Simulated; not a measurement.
# Structural relaxation of random alloy of the zinc-blende GaAs-InAs line, x = 0.25 (64 atoms), part 2 of 3

Wanted: the relaxed structure of random alloy of the zinc-blende GaAs-InAs line, x = 0.25 (64 atoms) and its electronic structure.

Kohn-Sham DFT, PBE, PAW (set soft_2), plane waves.

The cell: 24 Ga, 32 As and 8 In. The host structure and its lattice constant were typed by rule, without a check against the phase diagram. Only the Γ point is sampled in the main run, in a cell whose shortest periodic width is 12 Å.

So far. Step 3 (Cell and atoms relaxed): The relaxation changed the energy by -38.6 meV/atom, and atoms moved by 0.11 Å r.m.s., 0.20 Å at most.

### 4. Distances and neighbours after relaxation

Bonds before and after, by the cutoffs listed below:

| pair | bonds before | bonds after | mean before (Å) | mean after (Å) | spread before (Å) | spread after (Å) |
| --- | --- | --- | --- | --- | --- | --- |
| As-Ga | 96 | 96 | 2.538 | 2.521 | 0.027 | 0.015 |
| As-In | 32 | 32 | 2.538 | 2.659 | 0.026 | 0.011 |

Density 5.05 g/cm³, 25.64 Å³ an atom.

Pair distribution functions g(r), in bins of 0.2 Å:

| r (Å) | total | As-As | As-Ga | As-In | Ga-Ga | Ga-In | In-In |
| --- | --- | --- | --- | --- | --- | --- | --- |
| 2.40 | 0.47 | 0.00 | 1.25 | 0.00 | 0.00 | 0.00 | 0.00 |
| 2.60 | 5.79 | 0.00 | 11.60 | 11.50 | 0.00 | 0.00 | 0.00 |
| 2.80 | 0.00 | 0.00 | 0.00 | 0.00 | 0.00 | 0.00 | 0.00 |
| 3.00 | 0.00 | 0.00 | 0.00 | 0.00 | 0.00 | 0.00 | 0.00 |
| 3.20 | 0.00 | 0.00 | 0.00 | 0.00 | 0.00 | 0.00 | 0.00 |
| 3.40 | 0.00 | 0.00 | 0.00 | 0.00 | 0.00 | 0.00 | 0.00 |
| 3.60 | 0.00 | 0.00 | 0.00 | 0.00 | 0.00 | 0.00 | 0.00 |
| 3.80 | 0.00 | 0.00 | 0.00 | 0.00 | 0.00 | 0.00 | 0.00 |
| 4.00 | 1.53 | 4.51 | 0.00 | 0.00 | 2.60 | 0.41 | 0.00 |
| 4.20 | 4.86 | 7.04 | 0.00 | 0.00 | 11.93 | 12.75 | 14.79 |
| 4.40 | 0.65 | 2.54 | 0.00 | 0.00 | 0.00 | 0.00 | 1.09 |
| 4.60 | 0.13 | 0.00 | 0.31 | 0.12 | 0.00 | 0.00 | 0.00 |
| 4.80 | 2.77 | 0.00 | 5.82 | 4.71 | 0.00 | 0.00 | 0.00 |
| 5.00 | 2.14 | 0.00 | 4.09 | 4.84 | 0.00 | 0.00 | 0.00 |
| 5.20 | 0.08 | 0.00 | 0.06 | 0.48 | 0.00 | 0.00 | 0.00 |
| 5.40 | 0.00 | 0.00 | 0.00 | 0.00 | 0.00 | 0.00 | 0.00 |
| 5.60 | 0.03 | 0.12 | 0.00 | 0.00 | 0.00 | 0.00 | 0.00 |
| 5.80 | 0.93 | 1.71 | 0.00 | 0.00 | 2.13 | 1.69 | 3.01 |
| 6.00 | 0.78 | 1.60 | 0.00 | 0.00 | 1.53 | 1.45 | 1.69 |
| 6.20 | 0.32 | 0.10 | 0.69 | 0.26 | 0.00 | 0.00 | 0.00 |
| 6.40 | 2.07 | 0.00 | 4.13 | 4.15 | 0.00 | 0.00 | 0.00 |
| 6.60 | 0.60 | 0.00 | 1.12 | 1.46 | 0.00 | 0.00 | 0.00 |
| 6.80 | 0.00 | 0.00 | 0.00 | 0.00 | 0.00 | 0.00 | 0.00 |
| 7.00 | 0.53 | 1.74 | 0.00 | 0.00 | 0.55 | 0.14 | 0.41 |
| 7.20 | 3.25 | 5.26 | 0.00 | 0.00 | 7.59 | 8.63 | 3.91 |
| 7.40 | 1.05 | 2.30 | 0.35 | 0.18 | 0.93 | 1.63 | 1.90 |
| 7.60 | 1.68 | 0.09 | 3.22 | 3.56 | 0.00 | 0.00 | 0.00 |
| 7.80 | 0.96 | 0.00 | 1.95 | 1.81 | 0.00 | 0.00 | 0.00 |

Bonds by pair of elements; cutoffs follow the first minimum of g(r), held within bounds set by covalent radii, and pairs that aren't listed don't count as bonded:

| pair A-B | cutoff (Å) | bonds | mean length (Å) | spread (Å) | shortest (Å) | B about A | A about B |
| --- | --- | --- | --- | --- | --- | --- | --- |
| As-Ga | 2.93 | 96 | 2.52 | 0.015 | 2.48 | 3 | 4 |
| As-In | 3.08 | 32 | 2.66 | 0.011 | 2.64 | 1 | 4 |

How many atoms have how many bonded neighbours:

| element | mean | 4 |
| --- | --- | --- |
| As | 4 | 32 |
| Ga | 4 | 24 |
| In | 4 | 8 |

Bond angles, per cent of each kind in bins of 5°:

| angle (°) | As-Ga-As | Ga-As-Ga | Ga-As-In | As-In-As | In-As-In |
| --- | --- | --- | --- | --- | --- |
| 100–105 | 3.5 | 0.0 | 8.8 | 4.2 | 21.4 |
| 105–110 | 56.2 | 46.4 | 64.7 | 50.0 | 78.6 |
| 110–115 | 40.3 | 50.0 | 26.5 | 43.8 | 0.0 |
| 115–120 | 0.0 | 3.6 | 0.0 | 2.1 | 0.0 |

Bond angles (no mean is given where the spread exceeds 20°):

| angle | count | mean (°) | spread (°) |
| --- | --- | --- | --- |
| As-Ga-As | 144 | 110 | 2.4 |
| Ga-As-Ga | 110 | 110 | 2.1 |
| Ga-As-In | 68 | 108 | 2.4 |
| As-In-As | 48 | 110 | 2.4 |
| In-As-In | 14 | 106 | 2.1 |

Rings of the network by King's shortest-path rule, up to 12 atoms, one path for each pair of neighbours; H, halogens, alkali and alkaline-earth atoms are left out, and the last column divides by all other atoms, bonded or not:

| ring size (atoms) | rings | per network atom |
| --- | --- | --- |
| 6 | 127 | 1.98 |

For some of the pairs, g(r) has its first main peak near 4.13 Å (As-As), 2.52 Å (As-Ga), 2.66 Å (As-In), 4.15 Å (Ga-Ga), 4.19 Å (Ga-In) and 4.24 Å (In-In). Counting bonds as in the table, all As atoms have 4, all Ga atoms have 4 and all In atoms have 4 bonded neighbours. The As-Ga-As angle averages 110° with a spread of 2°. All rings counted have 6 atoms.

### 5. Single point at the relaxed geometry

One more single point at the end of the walk gives the fuller output and checks the residual forces.

The input, input.yaml:

```yaml
crystal:
  lattice:
    - [11.77666, 0.05153, -0.07046]
    - [0.05153, 11.82137, 0.04363]
    - [-0.07046, 0.04363, 11.78755]
  atoms:
    - { symbol: Ga, position: [0.00175, 0.00252, 0.00054] }
    - { symbol: As, position: [0.1258, 0.12627, 0.12298] }
    - { symbol: Ga, position: [0.00353, 0.24728, 0.24709] }
    - { symbol: As, position: [0.1316, 0.36852, 0.36722] }
    [... 54 atom lines left out ...]
    - { symbol: In, position: [0.50139, 0.75073, 0.75373] }
    - { symbol: As, position: [0.62917, 0.88519, 0.881] }
    - { symbol: Ga, position: [0.75006, 0.49426, 0.7556] }
    - { symbol: As, position: [0.86793, 0.61841, 0.88321] }
    - { symbol: Ga, position: [0.74602, 0.75359, 0.50207] }
    - { symbol: As, position: [0.86199, 0.87901, 0.62589] }
kpoints:
  mp_grid: { grid: [1, 1, 1] }
hamiltonian:
  xc: pbe
scf:
  occupations: { method: fermi_dirac, width: 0.025 }
output:
  forces: true
  stress: true
  populations: true
  dos:
    method: { smearing: { sigma: 0.08 } }
    de: 0.05
    projected: { site_lists: { As: [As], Ga: [Ga], In: [In] } }
  eigenvalues: true
  write_density: true
  write_potential: true
  volumetric_format: npy
```

Launch:

```
$ dft run input.yaml --threads 4 --pin off --max-ram 8192MiB --backend cpu --events-out ev --progress --plain --runs-dir out
```

Numbers of over 12 decimals in the logs are rounded to 6 here.

The program printed:

```text
[...]
Crystal: 64 atoms, lattice volume = 1640.906 Å³
Basis set: ecut = 420 eV, 32081 PW (Γ), exchange–correlation on 160×160×160 points (8 copies of the dense FFT grid, shifted against one another)
Bands: 538, of which v1, the nominal top of the filled ones, is band 448 counted from 1 (447 counted from 0)
Symmetry: 1 space group operations
[...]
k-points: 1
[...]
SCF iter   1: F=—  HF=-290986.103116 eV  |F-HF|=—  |Δ(HF+E_count)|=         —  Δρ=1.93e-3  dr2=9.22e-2  ethr=1.77e-3  ⟨swp⟩=6.0  Hψ=1937  notcnv=0
[...]
SCF iter   8: F=-290986.043649 eV  HF=-290986.043649 eV  |F-HF|=5.70e-9  |Δ(HF+E_count)|=   7.28e-8  Δρ=8.46e-7  dr2=1.62e-8  ethr=1.12e-11  ⟨swp⟩=14.0  Hψ=4079  notcnv=0
SCF 1 converged in 8 iterations: F = -290986.043649 eV  dr2 = 1.62e-8
[...]
SCF converged after 8 iterations
Free energy (F): -290986.043649 eV
[...]
Internal energy: -290986.018927 eV  (E = F + TS)
E sigma→0 (E₀):  -290986.031288 eV
Entropy (-TS):   -0.024722 eV (-0.386 meV/atom)
Fermi energy:    7.227672 eV
[...]
--- Forces (eV/Å), atoms counted from 1 ---
  atom   1  Ga    -0.00860118     0.01618346    -0.01538404
  atom   2  As     0.01100507    -0.02063109     0.01494304
  atom   3  Ga    -0.00674284     0.02259328    -0.00799750
  atom   4  As     0.00713842    -0.02269825     0.00694570
  atom   5  Ga    -0.01398234     0.01711180    -0.00900834
  atom   6  As     0.01221733    -0.01604886     0.01258451
  atom   7  Ga    -0.00730922     0.02281348    -0.01239043
  atom   8  As     0.00779475    -0.02449189     0.00886647
  atom   9  In    -0.00642588     0.01061581    -0.00896786
  atom  10  As     0.00753966    -0.01845772     0.01436872
  atom  11  Ga    -0.00586611     0.02284574    -0.01240802
  atom  12  As     0.00030518    -0.02189602     0.01013511
  atom  13  Ga    -0.00746038     0.01304569    -0.01340322
  atom  14  As     0.00975500    -0.01945627     0.01504369
[...]
atom  63  Ga     0.00236375     0.01467812    -0.01329133
  atom  64  As     0.00128119    -0.00838054     0.01442090
  max |Σ_I F_I| component: 1.11e-5 eV/Å
--- Stress (GPa, compression-positive) ---
       -0.016372       0.010528      -0.012364
        0.010528      -0.001889       0.009817
       -0.012364       0.009817      -0.009521
  P = ⅓ Tr σ = -0.0093 GPa (-0.093 kbar)
--- Band table (eV) ---
[...]
--- Löwdin populations: 64 sites ---
  site symbol       q [e]
     0     Ga     12.9333
     1     As     15.0264
     2     Ga     12.9327
[...]
63     As     15.1451
  spilling = 0.001333 (of n_electrons = 896.000000)
```

The job ended after 40 s (4 threads of Arm Neoverse V1, shared host; peak memory 2.6 GiB; 2.6 min of CPU time).

The run gave:

```yaml
free_energy: -290986.0436 eV
free_energy_per_atom: -4546.6569 eV/atom
scf_cycles: 8
pressure: -0.009261 GPa
r_m_s_force_component: 0.01299 eV/Å
longest_force: 0.02926 eV/Å
fermi_energy: 7.228 eV
levels_partly_filled_by_over_2_per_cent: 2
spilling_of_the_projection: 0.001333
```

Löwdin charges by element (they lack the spilled electrons, 0.019 e an atom on average):

| element | coordination | atoms | mean charge (e) | spread | least | most |
| --- | --- | --- | --- | --- | --- | --- |
| As | all | 32 | -0.0875 | 0.054 | -0.206 | -0.0261 |
| Ga | all | 24 | 0.0695 | 0.0033 | 0.0654 | 0.0767 |
| In | all | 8 | 0.291 | 0.002 | 0.289 | 0.295 |

Charge against the make-up of the first shell:

| In neighbours of As | atoms | mean charge (e) |
| --- | --- | --- |
| 0 | 11 | -0.029 |
| 1 | 13 | -0.088 |
| 2 | 5 | -0.145 |
| 3 | 3 | -0.202 |

Density of states as counts of states in windows of 1 eV (from the Fermi level), total and the larger projections:

| from (eV) | to (eV) | total | As p | Ga p | Ga s | As s | Ga d | In d |
| --- | --- | --- | --- | --- | --- | --- | --- | --- |
| -18 | -15 | 0.0 | 0.0 | 0.0 | 0.0 | 0.0 | 0.0 | 0.0 |
| -15 | -14 | 320.0 | 1.0 | 0.2 | 0.0 | 1.7 | 238.2 | 78.8 |
| -14 | -13 | 0.0 | 0.0 | 0.0 | 0.0 | 0.0 | 0.0 | 0.0 |
| -13 | -12 | 1.6 | 0.0 | 0.0 | 0.5 | 1.0 | 0.0 | 0.0 |
| -12 | -11 | 12.4 | 0.4 | 1.7 | 2.1 | 7.0 | 0.1 | 0.1 |
| -11 | -10 | 35.6 | 0.7 | 5.5 | 3.2 | 22.6 | 0.6 | 0.4 |
| -10 | -9 | 14.4 | 0.0 | 2.5 | 0.0 | 10.4 | 0.3 | 0.3 |
| -9 | -7 | 0.0 | 0.0 | 0.0 | 0.0 | 0.0 | 0.0 | 0.0 |
| -7 | -6 | 19.8 | 8.3 | 0.9 | 9.2 | 0.3 | 0.0 | 0.0 |
| -6 | -5 | 29.8 | 12.3 | 1.7 | 8.4 | 2.4 | 0.1 | 0.0 |
| -5 | -4 | 5.2 | 2.2 | 0.1 | 1.5 | 0.9 | 0.0 | 0.0 |
| -4 | -3 | 28.2 | 15.8 | 6.9 | 1.8 | 1.4 | 0.1 | 0.0 |
| -3 | -2 | 39.0 | 23.5 | 10.2 | 0.5 | 0.2 | 0.1 | 0.0 |
| -2 | -1 | 48.9 | 35.0 | 10.8 | 0.0 | 0.0 | 0.2 | 0.1 |
| -1 | 0 | 20.8 | 14.7 | 1.9 | 1.0 | 0.7 | 0.1 | 0.1 |
| 0 | 1 | 10.3 | 3.0 | 1.9 | 2.2 | 1.7 | 0.0 | 0.0 |
| 1 | 2 | 14.8 | 3.6 | 4.1 | 2.4 | 1.3 | 0.0 | 0.0 |
| 2 | 3 | 43.5 | 11.5 | 11.2 | 6.4 | 4.5 | 0.0 | 0.0 |
| 3 | 4 | 10.5 | 2.6 | 4.1 | 0.9 | 0.3 | 0.0 | 0.0 |
| 4 | 5 | 46.8 | 13.3 | 16.0 | 2.8 | 1.7 | 0.0 | 0.0 |

The stored curve holds about 576 of the 896 electrons; the rest, give or take the few that broadening carries across the Fermi level, lie in deeper levels below its range.

The levels nearest the highest filled one (over half full), pooled over k-points and spins:

| level less the highest filled one (eV) | occupation |
| --- | --- |
| -0.787 | 2 |
| -0.723 | 2 |
| -0.711 | 2 |
| -0.227 | 2 |
| -0.0222 | 1.96 |
| 0 | 1.92 |
| 0.146 | 0.121 |
| 0.613 | 0 |
| 0.779 | 0 |
| 0.873 | 0 |
| 0.888 | 0 |
| 1.54 | 0 |

Valence density in the ac plane at fractional y = 0.001, with atoms of Ga and In within 0.2 Å of it. It is the smooth field of the valence electrons, not physical close to the nuclei.

Ten steps, logarithmic in the rise over the least value, from '0' (0 e/Å³) to '9' (32 e/Å³), each cell a mean:
```
852100000000001477310000000000136
211000000000001122110000000000012
000000000000000000000000000000000
000000111100000000000001111000000
000001135421000000000012542100000
000001279831000000000015995100000
000000257621000000000014774100000
000000111111000000000011221100000
000000000000000000000000000000000
110000000000011111000000000000011
532000000000001243210000000000124
763100000000002699410000000000247
652100000000001587310000000000146
321000000000001122110000000000112
000000000000000000000000000000000
000000011100000000000000110000000
000001124311000000000012442100000
000001269831000000000025995100000
000001268731000000000014874100000
000000122211000000000011221100000
000000000000000000000000000000000
110000000000000111100000000000001
431000000000001354210000000000123
972100000000002699410000000000138
```
Columns run along a (11.8 Å), rows up along c (11.8 Å). Atoms in or near the plane, at fractional coordinates: Ga at (0.00, 0.00), Ga at (0.26, 0.25), In at (0.00, 0.50), Ga at (0.25, 0.76), Ga at (0.50, 0.00), Ga at (0.75, 0.25), Ga at (0.50, 0.50), Ga at (0.75, 0.75).

Electrostatic potential energy in the ac plane at fractional y = 0.001, with atoms of Ga and In within 0.2 Å of it. With pseudopotentials it is smooth inside the atoms' cores, unlike the true potential.

Ten even steps from '0' (-16 eV) to '9' (11 eV), each cell a mean:
```
003799999999984000168999999998610
347899999999987533689999999999863
889999999999999888998999999999998
999998876688999999999887667899999
999998410037999999999862002689999
999997100006899999999840000389999
999997300026899999999850000589999
999998754478899999999985335899999
999999998888889999999998888999999
568999999999888777889999999999875
004799999999986211378999999998620
000689999999983000048999999998300
002799999999983000058999999998400
136899999999987433589999999998742
888889999999999888899999999999988
999988887789999999999988778899999
999998621147999999999862113689999
999997200005899999999830000489999
999997300016899999999840000589999
999998632358999999999874235799999
999999988889999999999998888999999
678999999999998766789999999999887
015899999999985100278999999999741
002799999999972000058999999998510
```
Columns run along a (11.8 Å; values clipped at the 3rd and 97th percentile), rows up along c (11.8 Å). Atoms in or near the plane, at fractional coordinates: Ga at (0.00, 0.00), Ga at (0.26, 0.25), In at (0.00, 0.50), Ga at (0.25, 0.76), Ga at (0.50, 0.00), Ga at (0.75, 0.25), Ga at (0.50, 0.50), Ga at (0.75, 0.75).

Mean Löwdin charges: As -0.09, Ga +0.07, In +0.29 e. Charges this small depend on the projection, at times even in sign. The charge on As changes by -0.058 e for each In neighbour that takes the place of another kind, on average. Within 0.4 eV of the Fermi level the largest share is As p (66 % of the projected weight).

A closer look about In53, one of the 8 In atoms: 17 atoms, nearest first, numbered in the order of the input, with positions taken from that point.

| atom | x | y | z | distance (Å) | bonds | Löwdin charge (e) |
| --- | --- | --- | --- | --- | --- | --- |
| In53 | 0.00 | 0.00 | 0.00 | 0.00 | 4 | 0.30 |
| As36 | -1.49 | -1.61 | 1.49 | 2.65 | 4 | -0.14 |
| As54 | 1.40 | 1.62 | 1.57 | 2.66 | 4 | -0.20 |
| As40 | 1.56 | -1.52 | -1.54 | 2.67 | 4 | -0.09 |
| As50 | -1.54 | 1.58 | -1.52 | 2.68 | 4 | -0.08 |
| Ga49 | -2.92 | -0.04 | -2.89 | 4.11 | 4 | 0.07 |
| Ga55 | 0.03 | 2.98 | -2.89 | 4.15 | 4 | 0.07 |
| Ga39 | 0.03 | -2.97 | -2.93 | 4.18 | 4 | 0.07 |
| Ga51 | -2.91 | 3.00 | 0.02 | 4.18 | 4 | 0.07 |
| In25 | 2.95 | -0.04 | 2.99 | 4.20 | 4 | 0.29 |
| Ga3 | 2.98 | -2.95 | -0.03 | 4.20 | 4 | 0.07 |
| Ga17 | 3.00 | -0.04 | -2.94 | 4.20 | 4 | 0.07 |
| Ga35 | -2.95 | -3.01 | 0.03 | 4.21 | 4 | 0.07 |
| In57 | -2.95 | -0.02 | 3.02 | 4.22 | 4 | 0.29 |
| In19 | 2.98 | 3.00 | -0.04 | 4.23 | 4 | 0.29 |
| Ga47 | -0.03 | -2.98 | 3.01 | 4.24 | 4 | 0.07 |
| Ga63 | -0.04 | 3.03 | 3.02 | 4.28 | 4 | 0.08 |

The column of bonds counts only the pairs As-Ga within 2.93 Å, As-In within 3.08 Å; other neighbours, such as metal atoms beside each other in a compound, aren't counted, and periodic images can show an atom twice.

### 6. K-mesh 2×2×2

A denser mesh tests the sampling of the Brillouin zone.

Edit input.yaml of step 5 so:

```diff
@@ -8,3 +8,3 @@
 kpoints:
-  mp_grid: { grid: [1, 1, 1] }
+  mp_grid: { grid: [2, 2, 2] }
 hamiltonian:
@@ -22,4 +22 @@
   eigenvalues: true
-  write_density: true
-  write_potential: true
-  volumetric_format: npy
```

The program printed:

```text
[...]
Crystal: 64 atoms, lattice volume = 1640.906 Å³
Basis set: ecut = 420 eV, 32081 PW (Γ), exchange–correlation on 160×160×160 points (8 copies of the dense FFT grid, shifted against one another)
Bands: 538, of which v1, the nominal top of the filled ones, is band 448 counted from 1 (447 counted from 0)
Symmetry: 1 space group operations
[...]
k-points: 8
[...]
SCF iter   1: F=—  HF=-290991.169670 eV  |F-HF|=—  |Δ(HF+E_count)|=         —  Δρ=1.89e-3  dr2=1.26e-1  ethr=1.77e-3  ⟨swp⟩=6.0  Hψ=15515  notcnv=0
[...]
SCF iter   8: F=—  HF=-290991.109307 eV  |F-HF|=—  |Δ(HF+E_count)|=   4.87e-6  Δρ=3.09e-6  dr2=3.06e-7  ethr=3.30e-10  ⟨swp⟩=2.0  Hψ=7242  notcnv=0  defer=647
SCF iter   9: F=-290991.109307 eV  HF=-290991.109307 eV  |F-HF|=1.12e-8  |Δ(HF+E_count)|=   3.37e-7  Δρ=1.14e-6  dr2=2.38e-8  ethr=1.12e-11  ⟨swp⟩=9.8  Hψ=22174  notcnv=0
SCF 1 converged in 9 iterations: F = -290991.109307 eV  dr2 = 2.38e-8
[...]
SCF converged after 9 iterations
Free energy (F): -290991.109307 eV
[...]
Internal energy: -290991.107079 eV  (E = F + TS)
E sigma→0 (E₀):  -290991.108193 eV
Entropy (-TS):   -0.002229 eV (-0.035 meV/atom)
Fermi energy:    7.202435 eV
[...]
Σ components = -290991.109307   (vs F -290991.109307, Δ=0.00e0)
--- Forces (eV/Å), atoms counted from 1 ---
  atom   1  Ga    -0.09533077     0.12851032    -0.05726296
  atom   2  As     0.11357957    -0.09684675     0.07008895
  atom   3  Ga    -0.08704611     0.08608493    -0.12207553
  atom   4  As     0.04447303    -0.07663708     0.05546434
[...]
atom  64  As     0.07825579    -0.08999160     0.09287007
  max |Σ_I F_I| component: 2.81e-6 eV/Å
--- Stress (GPa, compression-positive) ---
       -1.005171      -0.136205       0.187663
       -0.136205      -1.159583      -0.117930
        0.187663      -0.117930      -1.046440
  P = ⅓ Tr σ = -1.0704 GPa (-10.704 kbar)
--- Band table (eV; the first three rows and the last of 8) ---
[...]
--- Löwdin populations: 64 sites ---
  site symbol       q [e]
     0     Ga     12.9376
     1     As     15.0184
     2     Ga     12.9386
[...]
63     As     15.1327
  spilling = 0.001373 (of n_electrons = 896.000000)
```

It took 8.5 min on 4 threads; peak memory 6.4 GiB.

The program notes that it cut back its work space to fit the memory limit.

Geometry and reference: those of the single point at the relaxed geometry.

Forces differ from those of the single point at the relaxed geometry by 81 meV/Å r.m.s.; the energy by -79 meV/atom and the pressure by -1.1 GPa. It took 8.5 min and 9 cycles; the reference's time can't be set against it, since the two runs asked for unlike analyses.

[end of part 2 of 3]

[Logs are printed without paths, hosts, clocks, repeated set-up lines and the standing remarks that a program may print on its own settings, such as how far it seeks lower states.]

[Hosts, paths, dates, database ids (printed as entryN), source tags and the programs' standing remarks are cut or masked in the printed files.]
